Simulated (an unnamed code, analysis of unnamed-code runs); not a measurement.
# Preparing Li2O (Fm-3m) as a host crystal, part 2 of 2

Aim: the runs on the perfect crystal Li2O (Fm-3m) that a defect calculation needs first.

unnamed code; plane-wave PAW DFT, PBE; relaxation of the defect-free supercell from its symmetric sites (the session's first sound run).

So far: The starting structure; Defect free supercell relaxed from its symmetric sites.

### 3. Defect free supercell relaxed from displaced atoms

This step: plane-wave PAW DFT, PBE; relaxation of the defect-free supercell from random displacements, a test of the host's stability (unnamed code).

The input, pristine.rattled/input.yaml:

```yaml
crystal:
  lattice:
    - [-4.6257343404, 4.6257343404, 4.6257343404]
    - [4.6257343404, -4.6257343404, 4.6257343404]
    - [4.6257343404, 4.6257343404, -4.6257343404]
  atoms:
    - { symbol: Li, position: [0.0, 0.0, 0.25] }
    - { symbol: Li, position: [0.0, 0.25, 0.0] }
    - { symbol: Li, position: [0.0, 0.5, 0.75] }
    - { symbol: Li, position: [0.0, 0.75, 0.5] }
    - { symbol: Li, position: [0.25, 0.0, 0.0] }
    - { symbol: Li, position: [0.25, 0.25, 0.75] }
    - { symbol: Li, position: [0.25, 0.5, 0.5] }
    - { symbol: Li, position: [0.25, 0.75, 0.25] }
    - { symbol: Li, position: [0.5, 0.0, 0.75] }
    - { symbol: Li, position: [0.5, 0.25, 0.5] }
    - { symbol: Li, position: [0.5, 0.5, 0.25] }
    - { symbol: Li, position: [0.5, 0.75, 0.0] }
    - { symbol: Li, position: [0.75, 0.0, 0.5] }
    - { symbol: Li, position: [0.75, 0.25, 0.25] }
    - { symbol: Li, position: [0.75, 0.5, 0.0] }
    - { symbol: Li, position: [0.75, 0.75, 0.75] }
    - { symbol: Li, position: [0.0, 0.0, 0.75] }
    - { symbol: Li, position: [0.0, 0.25, 0.5] }
    - { symbol: Li, position: [0.0, 0.5, 0.25] }
    - { symbol: Li, position: [0.0, 0.75, 0.0] }
    - { symbol: Li, position: [0.25, 0.0, 0.5] }
    - { symbol: Li, position: [0.25, 0.25, 0.25] }
    - { symbol: Li, position: [0.25, 0.5, 0.0] }
    - { symbol: Li, position: [0.25, 0.75, 0.75] }
    - { symbol: Li, position: [0.5, 0.0, 0.25] }
    - { symbol: Li, position: [0.5, 0.25, 0.0] }
    - { symbol: Li, position: [0.5, 0.5, 0.75] }
    - { symbol: Li, position: [0.5, 0.75, 0.5] }
    - { symbol: Li, position: [0.75, 0.0, 0.0] }
    - { symbol: Li, position: [0.75, 0.25, 0.75] }
    - { symbol: Li, position: [0.75, 0.5, 0.5] }
    - { symbol: Li, position: [0.75, 0.75, 0.25] }
    - { symbol: O, position: [0.0, 0.0, 0.0] }
    - { symbol: O, position: [0.0, 0.25, 0.75] }
    - { symbol: O, position: [0.0, 0.5, 0.5] }
    - { symbol: O, position: [0.0, 0.75, 0.25] }
    - { symbol: O, position: [0.25, 0.0, 0.75] }
    - { symbol: O, position: [0.25, 0.25, 0.5] }
    - { symbol: O, position: [0.25, 0.5, 0.25] }
    - { symbol: O, position: [0.25, 0.75, 0.0] }
    - { symbol: O, position: [0.5, 0.0, 0.5] }
    - { symbol: O, position: [0.5, 0.25, 0.25] }
    - { symbol: O, position: [0.5, 0.5, 0.0] }
    - { symbol: O, position: [0.5, 0.75, 0.75] }
    - { symbol: O, position: [0.75, 0.0, 0.25] }
    - { symbol: O, position: [0.75, 0.25, 0.0] }
    - { symbol: O, position: [0.75, 0.5, 0.75] }
    - { symbol: O, position: [0.75, 0.75, 0.5] }
basis:
  ecutwfc: 420
  xc_grid: 2
hamiltonian:
  xc: pbe
kpoints:
  mp_grid: { grid: [1, 1, 1] }
scf:
  occupations: { method: fermi_dirac, width: 0.01 }
  max_iter: 80
output:
  forces: true
relax:
  f_tol: 0.01
  max_steps: 120
  random_displacement: { amplitude: 0.08, seed: 57 }
checkpoint:
  write: "../pristine.rattled.run"
  compress: false
  write_wavefunctions: false
  write_every: 100000
```

On the command line:

```console
dft run input.yaml --threads 4 --pin off --max-ram 7536MiB --backend cpu --events-out ev --progress --plain --runs-dir out
```

Numbers of over 12 decimals in the logs are rounded to 6 here.

The program printed:

```text
[...]
Crystal: 48 atoms, lattice volume = 395.915 Å³
Basis set: ecut = 420 eV, 7803 PW (Γ), exchange–correlation on 108×108×108 points (8 copies of the dense FFT grid, shifted against one another)
Bands: 144, of which v1, the nominal top of the filled ones, is band 96 counted from 1 (95 counted from 0)
Symmetry: 1 space group operations
k-points: 1
[...]
SCF iter   1: F=—  HF=-15676.291425 eV  |F-HF|=—  |Δ(HF+E_count)|=         —  Δρ=1.64e-3  dr2=1.34e-2  ethr=1.77e-3  ⟨swp⟩=5.0  Hψ=562  notcnv=0  defer=32
[...]
SCF iter   6: F=-15676.286012 eV  HF=-15676.286012 eV  |F-HF|=3.57e-9  |Δ(HF+E_count)|=   5.31e-7  Δρ=3.50e-6  dr2=4.67e-8  ethr=5.74e-10  ⟨swp⟩=2.0  Hψ=338  notcnv=0
SCF 1 converged in 6 iterations: F = -15676.286012 eV  dr2 = 4.67e-8
[...]
relax step   1: F+E_penalty+E_count = -15676.28601203 eV  Δ(F+E_penalty+E_count) = +0.000e0 eV  max|allowed force component| = 1.066e0 eV/Å  Δτ_max = 0.0000 Å  (6 SCF iters, dr2 threshold 2.50e-6 eV, accepted)
[... the SCF cycles and remarks between the steps are left out from here to the last step ...]
relax step   2: F+E_penalty+E_count = -15676.91909987 eV  Δ(F+E_penalty+E_count) = -6.331e-1 eV  max|allowed force component| = 4.410e-1 eV/Å  Δτ_max = 0.0531 Å  (6 SCF iters, dr2 threshold 7.11e-5 eV, accepted)
relax step   3: F+E_penalty+E_count = -15677.30679948 eV  Δ(F+E_penalty+E_count) = -3.877e-1 eV  max|allowed force component| = 8.561e-3 eV/Å  Δτ_max = 0.0833 Å  (6 SCF iters, dr2 threshold 1.22e-5 eV, accepted)
iter 1 solved again at ethr=1.87e-10 eV; its pass at ethr=3.10e-3 eV (dr2=3.58e-7 eV) is discarded
[...]
SCF iter   6: F=-15677.306800 eV  HF=-15677.306800 eV  |F-HF|=3.64e-12  |Δ(HF+E_count)|=  1.46e-11  Δρ=9.77e-9  dr2=3.17e-13  ethr=1.00e-12  ⟨swp⟩=1.0  Hψ=248  notcnv=0
SCF 4 converged in 6 iterations: F = -15677.306800 eV  dr2 = 3.17e-13
relax step   4: F+E_penalty+E_count = -15677.30679959 eV  Δ(F+E_penalty+E_count) = -1.110e-7 eV  max|allowed force component| = 8.551e-3 eV/Å  Δτ_max = 0.0000 Å  (6 SCF iters, accepted)
SCF converged after 6 iterations
Free energy (F): -15677.306800 eV
[...]
Internal energy: -15677.306800 eV  (E = F + TS)
E sigma→0 (E₀):  -15677.306800 eV
Fermi energy:    5.423614 eV
[...]
--- Forces (eV/Å), atoms counted from 1 ---
  atom   1  Li    -0.00101823     0.00334868    -0.00320630
  atom   2  Li    -0.00304127    -0.00451680    -0.00014638
  atom   3  Li     0.00187404     0.00041971    -0.00270571
  atom   4  Li    -0.00162877    -0.00445573     0.00306836
  atom   5  Li    -0.00225635    -0.00231133    -0.00338840
  atom   6  Li    -0.00114955    -0.00111431    -0.00288815
  atom   7  Li    -0.00030294    -0.00150020    -0.00550856
  atom   8  Li     0.00223477     0.00720827    -0.00135933
  atom   9  Li    -0.00566738    -0.00075065    -0.00182301
  atom  10  Li    -0.00141655     0.00087756    -0.00302872
  atom  11  Li    -0.00609539    -0.00095398     0.00272368
  atom  12  Li     0.00169080    -0.00027834     0.00636971
  atom  13  Li    -0.00007524    -0.00109866    -0.00510430
  atom  14  Li    -0.00076008     0.00541882     0.00090938
  atom  15  Li     0.00348802     0.00368834     0.00025677
  atom  16  Li     0.00583026     0.00275824     0.00091108
  atom  17  Li    -0.00376922    -0.00417382     0.00120682
  atom  18  Li    -0.00508127    -0.00183034    -0.00383306
  atom  19  Li     0.00297054    -0.00142038    -0.00033834
  atom  20  Li     0.00200635     0.00533133     0.00156856
  atom  21  Li    -0.00083964    -0.00422549    -0.00312516
  atom  22  Li     0.00173728    -0.00421466    -0.00596684
  atom  23  Li    -0.00157980    -0.00159876    -0.00109128
  atom  24  Li    -0.00310169    -0.00205477     0.00579810
  atom  25  Li     0.00111616     0.00456815     0.00049743
  atom  26  Li    -0.00597239     0.00126821    -0.00108169
  atom  27  Li    -0.00002669     0.00055151     0.00452180
  atom  28  Li    -0.00071398     0.00452402     0.00239422
  atom  29  Li     0.00844766    -0.00033867     0.00578607
  atom  30  Li    -0.00305979    -0.00099408     0.00101948
  atom  31  Li     0.00855089     0.00052727     0.00346649
  atom  32  Li     0.00623878    -0.00282005     0.00078949
  atom  33  O     -0.00145714     0.00192215     0.00414374
  atom  34  O      0.00242666     0.00016297     0.00263199
  atom  35  O      0.00065744     0.00320619     0.00215487
  atom  36  O      0.00440928     0.00217464     0.00165199
  atom  37  O      0.00146392    -0.00351955    -0.00181690
  atom  38  O     -0.00354934    -0.00080153    -0.00016352
  atom  39  O     -0.00048066    -0.00291008     0.00190471
  atom  40  O      0.00051059     0.00011216    -0.00286195
  atom  41  O     -0.00130965     0.00177600    -0.00186272
  atom  42  O     -0.00211021    -0.00087503    -0.00174418
  atom  43  O     -0.00295304     0.00023663    -0.00075352
  atom  44  O      0.00220107    -0.00494711    -0.00046572
  atom  45  O      0.00213818     0.00230234    -0.00067301
  atom  46  O      0.00149726     0.00210823    -0.00216710
  atom  47  O     -0.00038918     0.00242979    -0.00152295
  atom  48  O     -0.00168463    -0.00321695     0.00485168
  max |Σ_I F_I| component: 3.23e-7 eV/Å
--- Relaxed structure (4 steps of the walk, 4 accepted, 0 SCFs on fresh bases) ---
  F+E_penalty+E_count = -15677.30679959 eV   max|allowed force component| = 8.551e-3 eV/Å
  atoms:
    - { symbol: Li, position: [0.001411, 0.001895, 0.250859] }
    - { symbol: Li, position: [0.001361, 0.251717, 0.001146] }
    - { symbol: Li, position: [0.001346, 0.501686, 0.750816] }
    - { symbol: Li, position: [0.001472, 0.751774, 0.501133] }
    - { symbol: Li, position: [0.251524, 0.001860, 0.000979] }
    - { symbol: Li, position: [0.251321, 0.251705, 0.750868] }
    - { symbol: Li, position: [0.251597, 0.501959, 0.500893] }
    - { symbol: Li, position: [0.250984, 0.751735, 0.250413] }
    - { symbol: Li, position: [0.501422, 0.002071, 0.751261] }
    - { symbol: Li, position: [0.501484, 0.251857, 0.500963] }
    - { symbol: Li, position: [0.501419, 0.502142, 0.251316] }
    - { symbol: Li, position: [0.501225, 0.751468, 0.000942] }
    - { symbol: Li, position: [0.751620, 0.001777, 0.500747] }
    - { symbol: Li, position: [0.751209, 0.251372, 0.250353] }
    - { symbol: Li, position: [0.751280, 0.501519, 0.000526] }
    - { symbol: Li, position: [0.750963, 0.751156, 0.750085] }
    - { symbol: Li, position: [0.001393, 0.001804, 0.751163] }
    - { symbol: Li, position: [0.001547, 0.252030, 0.500940] }
    - { symbol: Li, position: [0.001359, 0.501755, 0.250864] }
    - { symbol: Li, position: [0.000964, 0.751678, 0.000456] }
    - { symbol: Li, position: [0.251527, 0.001791, 0.500941] }
    - { symbol: Li, position: [0.251648, 0.251844, 0.250988] }
    - { symbol: Li, position: [0.251297, 0.501629, 0.000930] }
    - { symbol: Li, position: [0.251368, 0.751671, 0.751046] }
    - { symbol: Li, position: [0.501337, 0.001719, 0.250805] }
    - { symbol: Li, position: [0.501355, 0.252178, 0.001166] }
    - { symbol: Li, position: [0.501176, 0.501620, 0.750844] }
    - { symbol: Li, position: [0.501130, 0.752112, 0.500822] }
    - { symbol: Li, position: [0.751102, 0.000961, 0.000376] }
    - { symbol: Li, position: [0.751394, 0.251588, 0.750823] }
    - { symbol: Li, position: [0.751301, 0.501193, 0.500385] }
    - { symbol: Li, position: [0.751545, 0.751471, 0.250731] }
    - { symbol: O, position: [0.001284, 0.001649, 0.000818] }
    - { symbol: O, position: [0.001373, 0.251676, 0.750873] }
    - { symbol: O, position: [0.001297, 0.501647, 0.500761] }
    - { symbol: O, position: [0.001278, 0.751608, 0.250680] }
    - { symbol: O, position: [0.251479, 0.001797, 0.751010] }
    - { symbol: O, position: [0.251431, 0.251839, 0.500959] }
    - { symbol: O, position: [0.251369, 0.501778, 0.250933] }
    - { symbol: O, position: [0.251311, 0.751708, 0.000777] }
    - { symbol: O, position: [0.501330, 0.001812, 0.500796] }
    - { symbol: O, position: [0.501389, 0.251794, 0.250872] }
    - { symbol: O, position: [0.501326, 0.501759, 0.000934] }
    - { symbol: O, position: [0.501337, 0.751617, 0.750827] }
    - { symbol: O, position: [0.751326, 0.001622, 0.250705] }
    - { symbol: O, position: [0.751315, 0.251689, 0.000750] }
    - { symbol: O, position: [0.751272, 0.501618, 0.750669] }
    - { symbol: O, position: [0.751345, 0.751656, 0.500888] }
```

Wall time 2.2 s (4 threads of AMD EPYC 9R45, shared host); peak memory 0.54 GiB; 7.3 s of CPU time.

Step by step:

| step | energy less that of the first step (eV) | largest force component (eV/Å) |
| --- | --- | --- |
| 1 | 0.0000 | 1.0665 |
| 2 | -0.6331 | 0.4410 |
| 3 | -1.0208 | 0.0086 |
| 4 | -1.0208 | 0.0086 |

The relaxation ends 21 meV an atom lower than the displaced start, with a largest force component of 0.0086 eV/Å.

### 4. Outcome

- supercell relaxed in its symmetry less the displaced and relaxed one: 0.000 eV

What this shows: The energy fell by 1.021 eV from the randomly displaced start; against the sites as typed, Li29 ends farthest off, by 0.01 Å, once the mean shift is taken out. The displaced cell ends within 0.01 eV of the symmetric one relaxed in its symmetry, so no lower structure shows in this supercell. All at zero temperature.

[Logs are printed without paths, hosts, clocks, repeated set-up lines and the standing remarks that a program may print on its own settings, such as how far it seeks lower states.]

[Hosts, paths, dates, database ids (printed as entryN), source tags and the programs' standing remarks are cut or masked in the printed files.]

[Runs of the host that timed out are not shown.]

[For some hosts the program warned that the k-mesh of the response run may be too coarse for force constants and the static dielectric constant; such warnings are not always shown.]
